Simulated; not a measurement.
# Simulated STM of 1T-SbTeI, 3 layers, AA, part 2 of 4

Aim: Tersoff-Hamann images and vacuum spectra of 1T-SbTeI, 3 layers, AA.

Plane-wave DFT, LDA, built-in PAW (the session's first sound run).

So far. Step 2 (Relaxation): The lattice constant a goes from 4.277 to 4.204 Å.

## 3. Band densities for the images

This step: plane-wave DFT, LDA, built-in PAW; Tersoff-Hamann images.

In the Tersoff-Hamann model the current follows the density of the states between the Fermi level and the bias, at the tip's place. That density is a faint tail, so the mesh is dense, empty bands are added and converged tightly, and narrow windows give the spectrum.

The cell differs from the one that the last finished run ended in (c 62.982 → 33.950 Å).

Contents of input.yaml:

```yaml
crystal:
  lattice:
    - [4.2038843835, 0.0, 0.0]
    - [-2.1019421918, 3.6406706707, 0.0]
    - [0.0, 0.0, 33.9498600555]
  atoms:
    - { symbol: I, position: [0.6666666667, 0.3333333333, 0.2503692206] }
    - { symbol: Sb, position: [0.0, 0.0, 0.3092682165] }
    - { symbol: Te, position: [0.3333333333, 0.6666666667, 0.3586460889] }
    - { symbol: I, position: [0.6666666667, 0.3333333333, 0.4455932119] }
    - { symbol: Sb, position: [0.0, 0.0, 0.5051411595] }
    - { symbol: Te, position: [0.3333333333, 0.6666666667, 0.5543814605] }
    - { symbol: I, position: [0.6666666667, 0.3333333333, 0.6412958593] }
    - { symbol: Sb, position: [0.0, 0.0, 0.7007223162] }
    - { symbol: Te, position: [0.3333333333, 0.6666666667, 0.7496307794] }
kpoints:
  mp_grid: { grid: [18, 18, 1] }
hamiltonian:
  xc: lda
scf:
  occupations: { method: fermi_dirac, width: 0.05 }
  convergence: { dr2_threshold: 1.0e-09 }
  n_extra_bands: 16
efield:
  axis: 3
  dipole_correction: true
  ramp_position: 0.97
  ramp_width: 0.06
output:
  band_densities:
    - { e_range: [-0.8, 0] }
    - { e_range: [-2.0, 0] }
    - { e_range: [-3.0, 0] }
    - { e_range: [0, 0.8] }
    - { e_range: [0, 2.0] }
    - { e_range: [0, 3.0] }
    - { e_range: [-3.0, -2.8] }
    - { e_range: [-2.8, -2.6] }
    - { e_range: [-2.6, -2.4] }
    - { e_range: [-2.4, -2.2] }
    - { e_range: [-2.2, -2.0] }
    - { e_range: [-2.0, -1.8] }
    - { e_range: [-1.8, -1.6] }
    - { e_range: [-1.6, -1.4] }
    - { e_range: [-1.4, -1.2] }
    - { e_range: [-1.2, -1.0] }
    - { e_range: [-1.0, -0.8] }
    - { e_range: [-0.8, -0.6] }
    - { e_range: [-0.6, -0.4] }
    - { e_range: [-0.4, -0.2] }
    - { e_range: [-0.2, 0.0] }
    - { e_range: [0.0, 0.2] }
    - { e_range: [0.2, 0.4] }
    - { e_range: [0.4, 0.6] }
    - { e_range: [0.6, 0.8] }
    - { e_range: [0.8, 1.0] }
    - { e_range: [1.0, 1.2] }
    - { e_range: [1.2, 1.4] }
    - { e_range: [1.4, 1.6] }
    - { e_range: [1.6, 1.8] }
    - { e_range: [1.8, 2.0] }
    - { e_range: [2.0, 2.2] }
    - { e_range: [2.2, 2.4] }
    - { e_range: [2.4, 2.6] }
    - { e_range: [2.6, 2.8] }
    - { e_range: [2.8, 3.0] }
  band_residual_tolerance: 0.0001
  dos: { projected: true, e_range: [-5, 4] }
  write_potential: true
  write_density: true
  volumetric_format: npy
```

On the command line:

```bash
$ dft run input.yaml --threads 4 --pin off --max-ram 12288MiB --backend cpu --events-out ev --progress --plain --runs-dir out
```

Numbers of over 12 decimals in the logs are rounded to 6 here.

Log:

```text
[...]
Crystal: 9 atoms, lattice volume = 519.601 Å³
Basis set: ecut = 420 eV, 9983 PW (Γ)
Bands: 88, of which v1, the nominal top of the filled ones, is band 72 counted from 1 (71 counted from 0)
Symmetry: 6 space group operations
[...]
k-points: 37 of 324 (time reversal used)
[...]
SCF iter   1: F=—  HF=-61558.462844 eV  |F-HF|=—  |Δ(HF+E_count)|=         —  Δρ=4.05e-3  dr2=1.18e-1  ethr=1.77e-3  p=0.114 e·Å  D=3.97e-2 V/Å  ΔV_dip=-1.35 eV  dr2_dipole=2.16e-2  V_vac-E_F(+/−)=4.10/5.45 eV  ⟨swp⟩=11.0  Hψ=16028  notcnv=0  defer=81
efield: sawtooth ramp at fractional position 0.9700 (set: `efield.ramp_position`, or a place that a band, a saddle search or an elastic batch's reference lends), width 0.0600; the density the first Hamiltonian is built on has a dipole p = 0.114 e·Å; the dipole correction subtracts the counter field D = 3.97e-2 V/Å, which shifts the + side's vacuum level by -1.35 eV against the − side's; the planar-averaged density in the ramp window peaks in size at 1.2e-5 e/Å³
[...]
SCF iter   2: F=—  HF=-61558.456281 eV  |F-HF|=—  |Δ(HF+E_count)|=   6.56e-3  Δρ=2.52e-3  dr2=1.83e-1  ethr=8.21e-5  p=0.046 e·Å  D=1.62e-2 V/Å  ΔV_dip=-0.55 eV  dr2_dipole=1.57e-1  V_vac-E_F(+/−)=4.48/5.03 eV  ⟨swp⟩=3.1  Hψ=5505  notcnv=0  defer=234
[...]
SCF iter  15: F=-61558.432846 eV  HF=-61558.432846 eV  |F-HF|=2.33e-10  |Δ(HF+E_count)|=  1.60e-10  Δρ=1.14e-7  dr2=7.65e-11  ethr=1.00e-12  p=0.103 e·Å  D=3.58e-2 V/Å  ΔV_dip=-1.22 eV  dr2_dipole=1.44e-13  V_vac-E_F(+/−)=4.15/5.37 eV  ⟨swp⟩=16.4  Hψ=14591  notcnv=0
SCF 1 converged in 15 iterations: F = -61558.432846 eV  dr2 = 7.65e-11
[...]
NSCF: frozen V_eff on 37 k-points
efield: sawtooth ramp at fractional position 0.9700 (kept from the solve that this one continues, or follows in the run), width 0.0600; the density the first Hamiltonian is built on has a dipole p = 0.103 e·Å; the dipole correction subtracts the counter field D = 3.58e-2 V/Å, which shifts the + side's vacuum level by -1.22 eV against the − side's; the planar-averaged density in the ramp window peaks in size at 8.5e-6 e/Å³
[...]
SCF converged after 15 iterations
Free energy (F): -61558.432846 eV
[...]
Internal energy: -61558.432441 eV  (E = F + TS)
E sigma→0 (E₀):  -61558.432644 eV
Entropy (-TS):   -0.000404 eV (-0.045 meV/atom)
Fermi energy:    3.005530 eV
Dipole field:    D = 0.035811 V/Å  (p = 0.102830 e·Å, saw-weighted, corrected)
Work function:   Φ+ = 4.1499 eV   Φ− = 5.3657 eV
Levels:          The Fermi level and band energies are counted from a zero that moves with the ramp; work functions are not
[...]
--- Band table (eV; the first three rows and the last of 37) ---
  k-point 0: bands = [... 68 lower, 1.8407, 1.8407, 1.9451, 2.5163, 3.2129, 3.6216, 3.6387, 3.6387, ... 12 higher]
  k-point 1: bands = [... 68 lower, 1.6976, 1.8556, 2.1689, 2.6580, 3.2294, 3.6230, 3.6940, 3.8059, ... 12 higher]
  k-point 2: bands = [... 68 lower, 1.8431, 1.8669, 2.2858, 2.7081, 3.3612, 3.7742, 3.8418, 3.9994, ... 12 higher]
  k-point 36: bands = [... 68 lower, 1.1186, 1.2820, 1.4877, 2.1312, 4.0046, 4.6039, 4.8052, 4.9677, ... 12 higher]
--- Band densities, each state counted as filled ---
  window                                       electrons  max residual (eV)  cut levels
  e_range: [-0.8, 0]                            1.154321             2.9e-6           0
  e_range: [-2, 0]                             10.179012             2.9e-6           0
  e_range: [-3, 0]                             18.111111             3.1e-6           0
  e_range: [0, 0.8]                             1.339506             4.2e-5           0
  e_range: [0, 2]                              11.160494             4.7e-5           0
  e_range: [0, 3]                              17.617284             2.0e-6           0
  e_range: [-3, -2.8]                           1.111111             2.0e-6           0
  e_range: [-2.8, -2.6]                         1.524691             3.0e-6           0
  e_range: [-2.6, -2.4]                         2.308642             2.8e-6           0
  e_range: [-2.4, -2.2]                         1.500000             3.1e-6           0
  e_range: [-2.2, -2]                           1.487654             2.5e-6           0
  e_range: [-2, -1.8]                           2.290123             2.9e-6           0
  e_range: [-1.8, -1.6]                         1.913580             2.9e-6           0
  e_range: [-1.6, -1.4]                         1.401235             2.6e-6           0
  e_range: [-1.4, -1.2]                         1.537037             2.7e-6           0
  e_range: [-1.2, -1]                           1.055556             2.7e-6           0
  e_range: [-1, -0.8]                           0.827160             2.9e-6           0
  e_range: [-0.8, -0.6]                         0.592593             2.9e-6           0
  e_range: [-0.6, -0.4]                         0.228395             2.1e-6           0
  e_range: [-0.4, -0.2]                         0.333333             2.5e-6           0
  e_range: [-0.2, 0]                            0.000000                  -           0
  e_range: [0, 0.2]                             0.000000                  -           0
  e_range: [0.2, 0.4]                           0.117284             1.2e-5           0
  e_range: [0.4, 0.6]                           0.259259             4.4e-6           0
  e_range: [0.6, 0.8]                           0.962963             4.2e-5           0
  e_range: [0.8, 1]                             0.981481             4.4e-5           0
  e_range: [1, 1.2]                             0.993827             4.4e-5           0
  e_range: [1.2, 1.4]                           1.796296             4.6e-5           0
  e_range: [1.4, 1.6]                           2.080247             4.7e-5           0
  e_range: [1.6, 1.8]                           2.104938             4.0e-5           0
  e_range: [1.8, 2]                             1.864198             4.7e-5           0
  e_range: [2, 2.2]                             1.555556             4.0e-5           0
  e_range: [2.2, 2.4]                           1.679012             4.9e-5           0
  e_range: [2.4, 2.6]                           1.413580             3.2e-5           0
  e_range: [2.6, 2.8]                           0.407407             2.7e-5           0
  e_range: [2.8, 3]                             1.401235             6.9e-7           0
```

Run time: 2.7 min. Hardware: 4 threads of Arm Neoverse V2, shared host; peak memory 2.4 GiB.

Numbers from this step:

```
energy at zero smearing        : -61558.4326 eV
dipole along the normal        : 0.1028 e·Å
decay constant at -0.8 V       : 1.099 Å⁻¹
decay constant at -2 V         : 1.270 Å⁻¹
decay constant at -3 V         : 1.335 Å⁻¹
decay constant at +0.8 V       : 0.9964 Å⁻¹
decay constant at +2 V         : 1.025 Å⁻¹
decay constant at +3 V         : 0.9903 Å⁻¹
step between the vacuum levels : -1.216 eV
```

Tip height over the top atom over a1 and a2. Constant current at the density 5.498e-04 e/Å^3, sample bias +3 V.

Ten even steps from '0' (3.34 Å) to '9' (3.61 Å), each cell a mean:
```
555556666666677776666666655555
555666677777777777777666655555
556667777888888888877766655555
566677888899999888877766555555
566778889999999988877666555555
566788899999999988876655544455
667788999999999988766554444445
667788999999999887665444334445
667889999999998876554333333445
667889999999887765443222223345
667888999998877654332211122345
667788888887765543211101122345
667788888777654432110000122345
667777777766543321000000122345
666777776655432210000001123345
566666666554332110000001223445
566666655543322110000112233455
556665555443322211111222334455
555555554443332222222333444555
555555554444443333334444445555
555555555555444444445555555555
555555555555555555555555555555
```
Columns: a1 from 0 to 0.967; rows upwards: a2 from 0 to 0.967.

Tip height over the top atom over a1 and a2. Constant current at the density 8.636e-07 e/Å^3, sample bias -0.8 V.

Ten even steps from '0' (3.39 Å) to '9' (3.63 Å), each cell a mean:
```
000112334556666666554432211000
001223445667777776655433211000
112234566778888877665433211000
123455677888998887765433211111
234556788999999887765432211111
345667889999999887665432211122
455678899999999887654332111223
456788999999998876654322112233
567788999999988766543221122234
567788999999887665432211122344
567788888888776654322111122345
566778888777665443221111122345
566677777766554332211111122344
555666666555443221111111122334
444555554443322211110111122333
334444433332221111111111122233
223333222222211111111111122222
122222111111111222222111111111
111111111112222222222222111111
000000111222333333333322211100
000001112233444444443332211000
000011223344555555544332211000
```
Columns: a1 from 0 to 0.967; rows upwards: a2 from 0 to 0.967.

Tip height over the top atom over a1 and a2. Constant current at the density 3.799e-05 e/Å^3, sample bias -2 V.

Ten even steps from '0' (3.23 Å) to '9' (3.73 Å), each cell a mean:
```
000123345566677776665543221000
011234456677777777765543221000
122345667788888887766543221100
233456778889999888766543221111
344567788999999988766543221112
445678899999999988765443222223
456778999999999887765433222234
567788999999999877654432222334
567889999999998876554322222345
667889999999887765543222223345
677888999988877655432222223445
667788888887766544322111223445
666777777776655433221111223445
566666666665544322111111223445
555555555544433221111111223344
444444444433322211111111223334
333333333322222211111122222233
222222222222222222222222222222
111111112222223333333222222111
000011112233334444443332221110
000001122334445555544433221100
000011233445556666555443221000
```
Columns: a1 from 0 to 0.967; rows upwards: a2 from 0 to 0.967.

Tip height over the top atom over a1 and a2. Constant current at the density 7.224e-05 e/Å^3, sample bias -3 V.

Ten even steps from '_' (3.27 Å) to '@' (3.72 Å), each cell a mean:
```
______..::::--====++********##********++++====--::....______
__....::----==++****################****++++==--::....______
....::--==++++**######%%%%%%%%%%%%####**++++==--::....______
::::--==++****##%%%%%%@@@@@@%%%%%%####****++==--::..........
----==++**####%%%%@@@@@@@@@@@@%%%%%%##**++++==--::........::
--==++**####%%%%@@@@@@@@@@@@@@%%%%####**++==----::......::--
==++**####%%%%@@@@@@@@@@@@@@@@%%%%##****++==--::::::::::----
++****##%%%%@@@@@@@@@@@@@@@@%%%%####**++==----::::::::::--==
++**####%%%%@@@@@@@@@@@@@@%%%%####**++==----::::..::::--====
****##%%%%%%@@@@@@@@@@@@%%%%####**++==----::::....::::--==++
****####%%%%%%@@@@@@%%%%%%####**++==----::........::----==++
****######%%%%%%%%%%######**++++==--::::..........::----==++
++****##############******++====--::::............::----==++
++++****************++++====----::......____......::----====
==++++++++++++++++++====----::::....________......::::----==
==================------::::::......______........::::------
------------------::::::::........................::::::::--
::::::::::::::::::::::::::::::::::::::::::::::::::::::::::::
....................::::::::::::::::::::::::::::::::........
__________......::::::----------------------::::::........__
__________....::::----====================----::::......____
________....::----====++++++++++++++++++====----::....______
```
Columns: a1 from 0 to 0.967; rows upwards: a2 from 0 to 0.967.

Density over a1 and a2. Constant height 3.5 Å over the top atom, sample bias +2 V.

Ten even steps from '_' (2.97 × 1e-4 e/Å³) to '@' (5.07 × 1e-4 e/Å³), each cell a mean:
```
......::::::----====++++++++++++++++++======----::::::......
....::::----====++++****************++++====----::::::......
::::::----==++++****##############****++++==----::::::......
::::--====++****####%%%%%%%%%%%%####****++==----::::::....::
::--====++**####%%%%@@@@@@@@%%%%%%##**++++==----::::::::::::
--====++**####%%@@@@@@@@@@@@@@%%####**++====--::::::::::::::
--==++**####%%@@@@@@@@@@@@@@%%%%##**++++==--::::::....::::--
==++++**##%%%%@@@@@@@@@@@@@@%%####**++==----::::......::::--
==++**####%%@@@@@@@@@@@@%%%%##****++==--::::..........::----
==++**####%%%%@@@@@@@@%%%%##****++==--::::............::----
==++**####%%%%%%%%%%%%####**++++==--::::....____......::--==
==++****##############****++==----::....__________....::--==
==++++******##********++====--::::....____________....::----
====++++++****++++++====----::....________________....::----
--======++++++======----::::....__________________....::::--
----==========------::::::....__________________......::::--
----------------::::::........________________........::::::
::::::::::::::::::::................__................::::::
::::::::::::::::::::................................::::::::
..............::::::::::::::::::::::::::::::::::::::::......
............::::::::::----------------------::::::::::......
........::::::::------==================------::::::::......
```
Columns: a1 from 0 to 0.967; rows upwards: a2 from 0 to 0.967.

The local density of states 4 A over the top atom by energy, zero at the Fermi level of the run, which the smearing sets inside the gap; values in e/(Å³ eV):

| energy (eV) | mean over the cell | over Te (atom 9) | over Sb (atom 8) |
| --- | --- | --- | --- |
| -2.90 | 5.6e-6 | 9.1e-6 | 4.1e-6 |
| -2.70 | 6.9e-6 | 1.2e-5 | 4.9e-6 |
| -2.50 | 1.7e-5 | 2.9e-5 | 1.1e-5 |
| -2.30 | 8.6e-6 | 1.4e-5 | 5.8e-6 |
| -2.10 | 3.6e-6 | 6.4e-6 | 1.9e-6 |
| -1.90 | 1.4e-5 | 2.4e-5 | 8.2e-6 |
| -1.70 | 6.7e-6 | 1.3e-5 | 3.4e-6 |
| -1.50 | 8.5e-6 | 1.3e-5 | 6.0e-6 |
| -1.30 | 8.2e-6 | 1.4e-5 | 5.0e-6 |
| -1.10 | 1.2e-5 | 1.9e-5 | 8.7e-6 |
| -0.90 | 2.5e-6 | 3.5e-6 | 2.0e-6 |
| -0.70 | 8.9e-7 | 1.1e-6 | 7.4e-7 |
| -0.50 | 1.8e-7 | 2.1e-7 | 1.5e-7 |
| -0.30 | 3.8e-7 | 4.5e-7 | 3.5e-7 |
| -0.10 | 0 | 0 | 0 |
| 0.10 | 0 | 0 | 0 |
| 0.30 | 1.4e-5 | 1.4e-5 | 1.4e-5 |
| 0.50 | 5.7e-5 | 6.2e-5 | 5.3e-5 |
| 0.70 | 1.0e-4 | 1.2e-4 | 7.9e-5 |
| 0.90 | 9.0e-5 | 9.0e-5 | 6.2e-5 |
| 1.10 | 5.2e-5 | 4.8e-5 | 4.0e-5 |
| 1.30 | 8.3e-5 | 1.1e-4 | 8.2e-5 |
| 1.50 | 1.1e-4 | 1.6e-4 | 1.1e-4 |
| 1.70 | 1.1e-4 | 1.5e-4 | 1.3e-4 |
| 1.90 | 6.5e-5 | 1.1e-4 | 5.8e-5 |
| 2.10 | 9.3e-5 | 9.0e-5 | 1.3e-4 |
| 2.30 | 1.3e-4 | 1.6e-4 | 1.6e-4 |
| 2.50 | 2.5e-5 | 3.2e-5 | 3.1e-5 |
| 2.70 | 7.3e-6 | 8.0e-6 | 7.6e-6 |
| 2.90 | 8.3e-5 | 5.5e-5 | 9.9e-5 |

States from -2 to 0 eV. Table of planar mean of the window's density by height over the top atom:

| height over the top atom (Å) | planar mean of the window's density (e/Å³) |
| --- | --- |
| 1.50 | 0.00574 |
| 1.75 | 0.00320 |
| 2.00 | 0.00174 |
| 2.25 | 9.3e-4 |
| 2.50 | 4.9e-4 |
| 2.75 | 2.6e-4 |
| 3.00 | 1.4e-4 |
| 3.25 | 7.2e-5 |
| 3.50 | 3.8e-5 |
| 3.75 | 2.0e-5 |
| 4.00 | 1.1e-5 |
| 4.25 | 5.6e-6 |
| 4.50 | 3.0e-6 |
| 4.75 | 1.6e-6 |
| 5.00 | 8.5e-7 |
| 5.25 | 4.5e-7 |
| 5.50 | 2.4e-7 |
| 5.75 | 1.3e-7 |
| 6.00 | 7.0e-8 |
| 6.25 | 3.8e-8 |
| 6.50 | 2.0e-8 |
| 6.75 | 1.1e-8 |
| 7.00 | 5.9e-9 |

Projected DOS per atom over height of the atomic layer and energy from the Fermi level. Layers: I Sb Te I Sb Te I Sb Te from below.

Values in states/eV, 22 rows by 9 columns, each cell a mean:
```
0.00 0.02 0.02 0.01 0.03 0.03 0.01 0.03 0.03
0.01 0.04 0.03 0.02 0.05 0.04 0.02 0.03 0.04
0.34 1.26 0.93 0.28 0.62 0.37 0.05 0.08 0.05
0.43 1.80 1.14 0.26 0.70 0.45 0.09 0.19 0.10
0.49 1.83 1.03 0.35 1.59 1.12 0.36 0.91 0.55
0.44 1.72 0.82 0.41 1.81 1.07 0.44 1.77 1.19
0.22 0.73 0.24 0.43 1.86 0.95 0.38 1.76 1.14
0.05 0.16 0.03 0.19 0.74 0.26 0.44 1.95 0.94
0.01 0.02 0.00 0.06 0.18 0.03 0.19 0.83 0.31
0.00 0.00 0.00 0.00 0.01 0.00 0.02 0.06 0.02
0.30 0.20 0.45 0.05 0.03 0.06 0.00 0.01 0.01
0.84 0.41 0.85 0.36 0.19 0.46 0.05 0.03 0.06
1.17 0.29 1.09 0.80 0.37 0.84 0.35 0.18 0.43
1.87 0.25 1.52 1.19 0.29 1.04 0.69 0.33 0.74
2.02 0.35 1.38 1.83 0.30 1.42 1.21 0.36 1.12
1.12 0.34 0.62 1.33 0.46 1.08 1.70 0.22 1.32
1.09 0.51 0.54 1.10 0.42 0.76 1.57 0.28 1.19
1.16 0.90 0.72 1.28 0.50 0.82 1.55 0.52 1.52
1.11 0.98 0.78 1.00 0.83 0.78 0.67 0.52 0.65
0.74 0.82 0.69 1.17 0.83 0.70 1.05 0.88 0.75
0.52 0.70 0.62 0.93 0.82 0.65 1.18 0.85 0.65
0.55 0.79 0.65 0.66 0.71 0.62 0.94 0.81 0.54
```
Columns: height of the atomic layer (Å) from 8.5 to 25.4 (not evenly spaced); rows upwards: energy from the Fermi level (eV) from -4.97 to 3.92.

Band density in the ca plane at fractional y = 0.000, with atoms of Sb within 0.2 Å of it.

Values in units of 1e-2 Å⁻³, 6 rows by 16 columns, each cell a mean:
```
0.0 0.0 0.0 0.0 0.0 0.0 0.1 0.4 2.7 0.6 0.2 0.2 0.0 0.0 0.4 0.5
0.0 0.0 0.0 0.0 0.0 0.1 0.4 0.5 0.8 0.6 0.6 0.6 0.1 0.1 0.2 0.3
0.0 0.0 0.0 0.0 0.0 0.1 1.0 1.5 0.3 0.4 1.5 1.2 0.2 0.3 0.3 0.1
0.0 0.0 0.0 0.0 0.0 0.1 0.9 1.3 0.3 0.4 1.3 1.1 0.2 0.3 0.3 0.1
0.0 0.0 0.0 0.0 0.0 0.1 0.3 0.3 1.5 0.9 0.4 0.4 0.1 0.1 0.2 0.5
0.0 0.0 0.0 0.0 0.0 0.0 0.1 0.5 2.7 0.0 0.2 0.2 0.0 0.0 0.4 0.3
```
Columns run along c (16.0 Å, from fractional 0.04 to 0.52 of the cell), rows up along a (4.2 Å). Atoms in or near the plane, at fractional coordinates: Sb at (0.31, 0.00), Sb at (0.51, 0.00).

(Continued in part 3 of 4.)

[Logs are printed without paths, hosts, clocks, repeated set-up lines and the standing remarks that a program may print on its own settings, such as how far it seeks lower states.]

[Hosts, paths, dates, database ids (printed as entryN), source tags and the programs' standing remarks are cut or masked in the printed files.]
